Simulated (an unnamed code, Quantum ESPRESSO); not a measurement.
# Tuning the work function of Nb(100), part 6 of 9

Aim: how a monolayer of each of several elements shifts the work function of Nb(100).

Quantum ESPRESSO 7.5; plane-wave DFT, PBE, GBRV ultrasoft pseudopotentials; geometry by the unnamed code with PAW datasets.

So far. Step 7 (Projected density of states, C overlayer): The atomic orbitals miss 0.1 % of the occupied states; for empty states the projections can miss much more. Step 8 (Relaxation with the unnamed code, N overlayer): The relaxation lowers the energy by 104 meV an atom. Held were the atoms numbered 1, 2 and 3; the forces quoted are those on the free ones.

### Step 9. SCF with pw.x, N overlayer

Level of this step: plane-wave DFT, PBE, GBRV ultrasoft pseudopotentials (Quantum ESPRESSO 7.5).

File N.esm.in:

```
&control
  prefix = 'N.esm'
  outdir = './out'
  pseudo_dir = './pseudo'
  calculation = 'scf'
  tprnfor = .true.
/
&system
  ibrav = 0
  nat = 6
  ntyp = 2
  ecutwfc = 40
  ecutrho = 200
  occupations = 'smearing'
  smearing = 'mv'
  degauss = 0.02
  assume_isolated = 'esm'
  esm_bc = 'bc1'
/
&electrons
  conv_thr = 1e-07
  mixing_beta = 0.4
  electron_maxstep = 120
  mixing_mode = 'local-TF'
/
ATOMIC_SPECIES
  Nb  92.9064  nb_pbe_v1.uspp.F.UPF
  N   14.0070  n_pbe_v1.2.uspp.F.UPF
CELL_PARAMETERS angstrom
  3.30000000000000 0.00000000000000 0.00000000000000
  0.00000000000000 3.30000000000000 0.00000000000000
  0.00000000000000 0.00000000000000 25.60000000000000
ATOMIC_POSITIONS crystal
  Nb  0.000000000000 0.000000000000 -0.137966735138
  Nb  0.500000000000 0.500000000000 -0.073513610138
  Nb  0.000000000000 0.000000000000 -0.009060485138
  Nb  0.500000000000 0.500000000000 0.054816892254
  Nb  -0.000000000000 0.000000000000 0.126165326917
  N   0.500000000000 0.500000000000 0.137966735138
K_POINTS automatic
  8 8 1 0 0 0
```

Launch:

```
$ OMP_NUM_THREADS=1 mpirun -n 2 pw.x -nk 2 -in N.esm.in > N.esm.out
```

Output:

```text
[banner, memory and clock lines left out]
Program PWSCF v.7.5 starts

          URL

     Message from routine setup:
     using ibrav=0 with symmetry is DISCOURAGED, use correct ibrav instead

     G-vector sticks info

     bravais-lattice index     =            0
     lattice parameter (alat)  =       6.2361  a.u.
     unit-cell volume          =    1881.3277 (a.u.)^3
     number of atoms/cell      =            6
     number of atomic types    =            2
     number of electrons       =        70.00
     number of Kohn-Sham states=           42
     kinetic-energy cutoff     =      40.0000  Ry
     charge density cutoff     =     200.0000  Ry
     scf convergence threshold =      1.0E-07
     mixing beta               =       0.4000
     number of iterations used =            8  local-TF  mixing
     Exchange-correlation= SLA  PW   PBE  PBE
                           (   1   4   3   4   0   0   0)

     Effective Screening Medium Method
     Boundary Conditions: Vacuum-Slab-Vacuum
     total charge in unit cell        =   0.0000
     grid points for fit at edges     =        4

     celldm(1)=   6.236096  celldm(2)=   0.000000  celldm(3)=   0.000000
     celldm(4)=   0.000000  celldm(5)=   0.000000  celldm(6)=   0.000000

     crystal axes: (cart. coord. in units of alat)
               a(1) = (   1.000000   0.000000   0.000000 )
               a(2) = (   0.000000   1.000000   0.000000 )
               a(3) = (   0.000000   0.000000   7.757576 )

     reciprocal axes: (cart. coord. in units 2 pi/alat)
               b(1) = (  1.000000  0.000000  0.000000 )
               b(2) = (  0.000000  1.000000  0.000000 )
               b(3) = (  0.000000  0.000000  0.128906 )

     PseudoPot. # 1 for Nb read from file:
     ./pseudo/nb_pbe_v1.uspp.F.UPF
     Pseudo is Ultrasoft + core correction, Zval = 13.0
     Generated by new atomic code, or converted to UPF format
     Using radial grid of  887 points,  6 beta functions with:
                l(1) =   0
                l(2) =   0
                l(3) =   1
                l(4) =   1
                l(5) =   2
                l(6) =   2
     Q(r) pseudized with  6 coefficients,  rinner =    1.000   1.000   1.000
                                                       1.000   1.000

     PseudoPot. # 2 for N  read from file:
     ./pseudo/n_pbe_v1.2.uspp.F.UPF
     Pseudo is Ultrasoft + core correction, Zval =  5.0
     Generated by new atomic code, or converted to UPF format
     Using radial grid of  729 points,  4 beta functions with:
                l(1) =   0
                l(2) =   0
                l(3) =   1
                l(4) =   1
     Q(r) pseudized with  8 coefficients,  rinner =    0.900   0.900   0.900

     atomic species   valence    mass     pseudopotential
     Nb               13.00    92.90640     Nb( 1.00)
     N                 5.00    14.00700     N ( 1.00)

      8 Sym. Ops. (no inversion) found

   Cartesian axes

     site n.     atom                  positions (alat units)
         1        Nb     tau(   1) = (   0.0000000   0.0000000  -1.0702874  )
         2        Nb     tau(   2) = (   0.5000000   0.5000000  -0.5702874  )
         3        Nb     tau(   3) = (   0.0000000   0.0000000  -0.0702874  )
         4        Nb     tau(   4) = (   0.5000000   0.5000000   0.4252462  )
         5        Nb     tau(   5) = (   0.0000000   0.0000000   0.9787371  )
         6        N      tau(   6) = (   0.5000000   0.5000000   1.0702874  )

     number of k points=    15  Marzari-Vanderbilt smearing, width (Ry)=  0.0200
                       cart. coord. in units 2pi/alat
        k(    1) = (   0.0000000   0.0000000   0.0000000), wk =   0.0312500
        k(    2) = (   0.0000000   0.1250000   0.0000000), wk =   0.1250000
        k(    3) = (   0.0000000   0.2500000   0.0000000), wk =   0.1250000
        k(    4) = (   0.0000000   0.3750000   0.0000000), wk =   0.1250000
        k(    5) = (   0.0000000  -0.5000000   0.0000000), wk =   0.0625000
        k(    6) = (   0.1250000   0.1250000   0.0000000), wk =   0.1250000
        k(    7) = (   0.1250000   0.2500000   0.0000000), wk =   0.2500000
        k(    8) = (   0.1250000   0.3750000   0.0000000), wk =   0.2500000
        k(    9) = (   0.1250000  -0.5000000   0.0000000), wk =   0.1250000
        k(   10) = (   0.2500000   0.2500000   0.0000000), wk =   0.1250000
        k(   11) = (   0.2500000   0.3750000   0.0000000), wk =   0.2500000
        k(   12) = (   0.2500000  -0.5000000   0.0000000), wk =   0.1250000
        k(   13) = (   0.3750000   0.3750000   0.0000000), wk =   0.1250000
        k(   14) = (   0.3750000  -0.5000000   0.0000000), wk =   0.1250000
        k(   15) = (  -0.5000000  -0.5000000   0.0000000), wk =   0.0312500

     Dense  grid:    89773 G-vectors     FFT dimensions: (  30,  30, 225)

     Smooth grid:    64403 G-vectors     FFT dimensions: (  25,  25, 200)

     Initial potential from superposition of free atoms

     starting charge      69.9863, renormalised to      70.0000

     negative rho (up, down):  5.156E-03 0.000E+00
     Starting wfcs are   69 randomized atomic wfcs

     Self-consistent Calculation

     iteration #  1     ecut=    40.00 Ry     beta= 0.40
     Davidson diagonalization with overlap
     ethr =  1.00E-02,  avg # of iterations =  1.5

     negative rho (up, down):  2.718E-03 0.000E+00

     total energy              =    -609.65504229 Ry
     estimated scf accuracy    <       4.87387553 Ry

     iteration #  2     ecut=    40.00 Ry     beta= 0.40
     Davidson diagonalization with overlap
     ethr =  6.96E-03,  avg # of iterations =  1.0

     negative rho (up, down):  8.241E-04 0.000E+00

     total energy              =    -609.14462764 Ry
     estimated scf accuracy    <       2.21922446 Ry

     iteration #  3     ecut=    40.00 Ry     beta= 0.40
     Davidson diagonalization with overlap
     ethr =  3.17E-03,  avg # of iterations =  7.4

     negative rho (up, down):  8.432E-04 0.000E+00

     total energy              =    -610.00272315 Ry
     estimated scf accuracy    <       3.54370541 Ry

     iteration #  4     ecut=    40.00 Ry     beta= 0.40
     Davidson diagonalization with overlap
     ethr =  3.17E-03,  avg # of iterations =  1.2

     negative rho (up, down):  6.359E-04 0.000E+00

     total energy              =    -610.00162701 Ry
     estimated scf accuracy    <       4.11387811 Ry

     iteration #  5     ecut=    40.00 Ry     beta= 0.40
     Davidson diagonalization with overlap
     ethr =  3.17E-03,  avg # of iterations =  1.0

[...]
-2.7814  -2.5872

          k = 0.0000 0.1250 0.0000 (  8031 PWs)   bands (ev):

   -59.3319 -58.8058 -58.1858 -58.0861 -57.8536 -35.3963 -35.3361 -35.2432
   -34.9595 -34.8507 -34.7851 -34.4833 -34.4050 -34.2732 -34.1873 -34.0703
   -34.0176 -33.7395 -33.6550 -33.6525 -18.1917  -8.8513  -7.6556  -7.4991
    -7.2931  -6.9544  -6.6899  -6.5443  -6.4377  -5.8163  -4.9791  -3.9846
    -3.9494  -3.7269  -3.6832  -3.6417  -3.4159  -3.1218  -2.8567  -2.6035
    -2.2616  -2.2357

          k = 0.0000 0.2500 0.0000 (  8055 PWs)   bands (ev):

   -59.3235 -58.7942 -58.1573 -58.0809 -57.8744 -35.5158 -35.3175 -35.2438
   -34.9932 -34.9598 -34.7518 -34.5357 -34.4768 -34.2116 -34.1656 -34.1117
   -34.0255 -33.7207 -33.7084 -33.6796 -17.8744  -8.5444  -8.2141  -7.5719
    -7.5249  -7.0036  -6.7062  -6.6295  -5.8947  -4.9691  -4.4965  -4.4481
    -4.3629  -4.1089  -3.6191  -3.5823  -3.4242  -2.8623  -2.5181  -2.4747
    -2.4218  -1.7512

          k = 0.0000 0.3750 0.0000 (  8080 PWs)   bands (ev):

   -59.3151 -58.7825 -58.1255 -58.0726 -57.9016 -35.6285 -35.2989 -35.2498
   -35.0592 -35.0338 -34.7178 -34.6120 -34.5194 -34.1872 -34.1219 -34.1128
   -34.0337 -33.8173 -33.7113 -33.6698 -17.5290  -9.4730  -8.2053  -7.9584
    -7.2360  -6.9223  -6.4863  -6.2567  -5.1870  -4.9336  -4.7866  -4.4883
    -4.1924  -3.9775  -3.7007  -3.2229  -3.0720  -2.5241  -2.2489  -2.2254
    -2.0828  -1.8304

          k = 0.0000-0.5000 0.0000 (  8084 PWs)   bands (ev):

   -59.3117 -58.7776 -58.1121 -58.0660 -57.9163 -35.6737 -35.2912 -35.2539
   -35.0987 -35.0513 -34.7035 -34.6476 -34.5337 -34.2012 -34.1077 -34.0610
   -34.0336 -33.8848 -33.7065 -33.6707 -17.3750  -9.8327  -8.4287  -7.9779
    -7.1109  -7.0547  -6.0916  -5.9522  -5.0979  -4.9923  -4.9341  -4.6084
    -4.0841  -3.9615  -3.6302  -3.4857  -2.5572  -2.3173  -2.0714  -1.9543
    -1.8980  -1.7847

          k = 0.1250 0.1250 0.0000 (  8061 PWs)   bands (ev):

   -59.3285 -58.8013 -58.1757 -58.0840 -57.8600 -35.3958 -35.3801 -35.2391
   -34.9637 -34.8413 -34.8362 -34.4861 -34.3959 -34.3448 -34.1374 -34.0771
   -34.0423 -33.7284 -33.7001 -33.6384 -18.0897  -8.5941  -7.7657  -7.5291
    -7.2500  -7.1499  -6.7018  -6.3788  -6.1572  -5.8544  -4.7996  -4.2419
    -4.1005  -4.0643  -3.7577  -3.4674  -3.4107  -3.1935  -2.7756  -2.5834
    -2.3070  -2.0593

          k = 0.1250 0.2500 0.0000 (  8046 PWs)   bands (ev):

   -59.3204 -58.7904 -58.1495 -58.0782 -57.8779 -35.5060 -35.3674 -35.2340
   -34.9859 -34.9498 -34.8068 -34.5243 -34.4721 -34.3194 -34.1228 -34.1074
   -34.0495 -33.7601 -33.6976 -33.6657 -17.8375  -8.6453  -8.0215  -7.5906
    -7.3713  -6.7720  -6.3806  -6.3187  -5.8303  -5.1469  -4.7865  -4.7162
    -4.3744  -4.2897  -4.0590  -3.5491  -3.2577  -3.1477  -2.6357  -2.3696
    -2.1838  -1.6165

          k = 0.1250 0.3750 0.0000 (  8037 PWs)   bands (ev):

   -59.3122 -58.7795 -58.1210 -58.0694 -57.9010 -35.6159 -35.3492 -35.2334
   -35.0472 -35.0218 -34.7702 -34.6165 -34.5039 -34.2824 -34.1503 -34.0987
   -34.0383 -33.8009 -33.7030 -33.6927 -17.5744  -9.3110  -8.1183  -7.7934
    -6.9708  -6.6560  -6.3190  -5.9724  -5.3053  -5.1273  -4.9258  -4.7741
    -4.3608  -4.1423  -3.6971  -3.5772  -3.4004  -2.7919  -2.2575  -2.2317
    -1.7323  -1.6454

          k = 0.1250-0.5000 0.0000 (  8044 PWs)   bands (ev):

   -59.3088 -58.7749 -58.1092 -58.0631 -57.9133 -35.6601 -35.3421 -35.2342
   -35.0859 -35.0382 -34.7505 -34.6650 -34.5115 -34.2716 -34.1559 -34.0919
   -34.0215 -33.8354 -33.7031 -33.7029 -17.4615  -9.5489  -8.3386  -7.8065
    -6.8481  -6.7732  -5.9534  -5.7041  -5.3039  -5.2113  -5.1097  -5.0376
    -4.1253  -3.8634  -3.8277  -3.2716  -3.1863  -2.8393  -2.0359  -1.9314
    -1.6782  -1.3905

          k = 0.2500 0.2500 0.0000 (  8017 PWs)   bands (ev):

   -59.3128 -58.7813 -58.1302 -58.0708 -57.8876 -35.4934 -35.4679 -35.2170
   -34.9880 -34.9454 -34.8882 -34.5265 -34.4624 -34.4475 -34.1605 -34.1074
   -34.0619 -33.7716 -33.7302 -33.6619 -17.7568  -8.8504  -7.6740  -7.5847
    -7.0009  -6.2370  -5.7821  -5.6377  -5.5468  -5.3328  -5.2294  -5.0793
    -4.8045  -4.5906  -4.5385  -3.7651  -3.4835  -2.9716  -2.3759  -2.3087
    -2.1221  -1.0859

          k = 0.2500 0.3750 0.0000 (  8012 PWs)   bands (ev):

   -59.3051 -58.7722 -58.1103 -58.0613 -57.8999 -35.5871 -35.4574 -35.2042
   -35.0338 -35.0068 -34.8575 -34.6278 -34.4898 -34.4007 -34.2088 -34.1420
   -34.0451 -33.7790 -33.7611 -33.6832 -17.6883  -8.8893  -7.8396  -7.4997
    -6.6156  -6.1303  -5.8487  -5.6704  -5.4940  -5.2703  -5.0586  -4.9373
    -4.6678  -4.5631  -4.2996  -4.0323  -3.2948  -3.0119  -2.1422  -1.8935
    -1.7120  -1.2621

          k = 0.2500-0.5000 0.0000 (  8036 PWs)   bands (ev):

   -59.3020 -58.7684 -58.1023 -58.0560 -57.9061 -35.6292 -35.4492 -35.1999
   -35.0688 -35.0236 -34.8344 -34.6863 -34.4905 -34.3620 -34.2265 -34.1654
   -34.0392 -33.7985 -33.7579 -33.6981 -17.6635  -8.8083  -8.0713  -7.4724
    -6.4767  -6.2385  -5.9357  -5.6573  -5.5975  -5.4654  -5.0411  -4.9079
    -4.4408  -4.2759  -4.1616  -3.7618  -3.4288  -2.5249  -2.0323  -1.6949
    -1.3722  -1.3020

          k = 0.3750 0.3750 0.0000 (  8017 PWs)   bands (ev):

   -59.2980 -58.7648 -58.0997 -58.0527 -57.8992 -35.5654 -35.5558 -35.1777
   -35.0509 -35.0476 -34.8674 -34.6246 -34.5751 -34.3564 -34.2699 -34.1703
   -34.0856 -33.8762 -33.7308 -33.6846 -17.8068  -8.3567  -7.6100  -7.3138
    -6.7592  -6.1714  -5.7587  -5.5737  -5.4812  -5.3655  -5.0564  -4.9753
    -4.9138  -4.6182  -4.1311  -3.9902  -2.6491  -2.5072  -1.9346  -1.7396
    -1.2096  -1.1285

          k = 0.3750-0.5000 0.0000 (  8018 PWs)   bands (ev):

   -59.2951 -58.7618 -58.0953 -58.0490 -57.8990 -35.6020 -35.5511 -35.1670
   -35.0810 -35.0635 -34.8524 -34.6566 -34.5741 -34.3042 -34.2893 -34.2038
   -34.0988 -33.9345 -33.7101 -33.6950 -17.8568  -7.9606  -7.7292  -7.2449
    -6.8583  -6.2425  -5.8231  -5.5756  -5.5663  -5.4088  -5.3150  -5.1187
    -4.8456  -4.5896  -3.7327  -3.6347  -2.3934  -1.8518  -1.7431  -1.5863
    -1.1359  -1.0212

          k =-0.5000-0.5000 0.0000 (  8040 PWs)   bands (ev):

   -59.2922 -58.7591 -58.0924 -58.0460 -57.8960 -35.5923 -35.5923 -35.1530
   -35.0949 -35.0949 -34.8417 -34.6205 -34.6205 -34.3498 -34.1958 -34.1958
   -34.1466 -34.0424 -33.6939 -33.6939 -17.9346  -7.5616  -7.5616  -7.1932
    -7.0215  -6.2134  -5.8526  -5.6790  -5.6790  -5.5030  -5.5030  -5.2188
    -4.7804  -4.7804  -3.3055  -3.3055  -1.7870  -1.5124  -1.1831  -1.1827
    -1.1802  -0.2552

     the Fermi energy is    -3.7119 ev

!    total energy              =    -609.74469157 Ry
     estimated scf accuracy    <          5.4E-09 Ry
     smearing contrib. (-TS)   =       0.00031582 Ry
     internal energy E=F+TS    =    -609.74500739 Ry

     The total energy is F=E-TS. E is the sum of the following terms:
     one-electron contribution =    8615.25324259 Ry
     hartree contribution      =   -4324.71107256 Ry
     xc contribution           =     -97.07760992 Ry
     ewald contribution        =   -4803.20956750 Ry

     convergence has been achieved in  64 iterations

     negative rho (up, down):  5.815E-03 0.000E+00

     Forces acting on atoms (cartesian axes, Ry/au):

     atom    1 type  1   force =     0.00000000    0.00000000    0.04307536
     atom    2 type  1   force =     0.00000000    0.00000000   -0.03007294
     atom    3 type  1   force =     0.00000000    0.00000000   -0.01125684
     atom    4 type  1   force =     0.00000000    0.00000000   -0.00019777
     atom    5 type  1   force =     0.00000000    0.00000000   -0.00274544
     atom    6 type  2   force =     0.00000000    0.00000000    0.00117363

     Total force =     0.053810     Total SCF correction =     0.000205

     XML data file, charge density, pseudopotentials, collected wavefunctions

Note: The following floating-point exceptions are signalling: IEEE_DIVIDE_BY_ZERO IEEE_UNDERFLOW_FLAG IEEE_DENORMAL
Note: The following floating-point exceptions are signalling: IEEE_DIVIDE_BY_ZERO IEEE_UNDERFLOW_FLAG IEEE_DENORMAL
```

Hardware: 2 MPI ranks of Intel Xeon Platinum 8259CL at 2.50GHz (Skylake/Cascade Lake), shared host.

Numbers from this step:

| Property | Result |
| --- | --- |
| free energy | -8295.9992 eV |
| Fermi energy | -3.712 eV |
| vacuum line at the lower end of the cell, over the Fermi level | 3.769 eV |
| vacuum line at the upper end of the cell, over the Fermi level | 3.655 eV |

The potential energy, planar mean oscillates, so the rows of the table below give means over windows of 1.71 Å about each position, cut where the curve ends. Its maxima inside the range that stand out by 2 % of the span (Å: eV): -2.7: -6.66, -1.0: -6.67, 0.6: -6.89, 2.3: -4.45. Its minima: -3.5: -21.8, -1.9: -21.2, -0.2: -21.4, 1.4: -21.1, 3.3: -28.1.

Electrostatic potential energy of an electron; zero at the Fermi level. The potential energy, planar mean by z; means over each step:

| z (Å) | potential energy, planar mean (eV) |
| --- | --- |
| -11.88 | 3.77 |
| -10.18 | 3.77 |
| -8.47 | 3.77 |
| -6.76 | 3.69 |
| -5.05 | 1.22 |
| -3.34 | -13.7 |
| -1.63 | -13.7 |
| 0.08 | -13.9 |
| 1.79 | -12.6 |
| 3.50 | -15.8 |
| 5.21 | 3.02 |
| 6.92 | 3.65 |
| 8.63 | 3.65 |
| 10.34 | 3.65 |
| 12.05 | 3.65 |

The covered face stands at 3.65 eV against 3.63 eV when clean.

Inside the slab this potential holds the local part of the pseudopotentials, which can be repulsive at the nuclei; only its value in the vacuum has a meaning of its own.

(Continued in part 7 of 9.)

[Logs are printed without paths, hosts, clocks, repeated set-up lines and the standing remarks that a program may print on its own settings, such as how far it seeks lower states.]

[Hosts, paths, dates, database ids (printed as entryN), source tags and the programs' standing remarks are cut or masked in the printed files.]

[Maps of the electrostatic potential energy from the unnamed code leave out the sawtooth potential of an applied field or a dipole correction, so their vacuum need not be flat; planar profiles and work functions include it.]
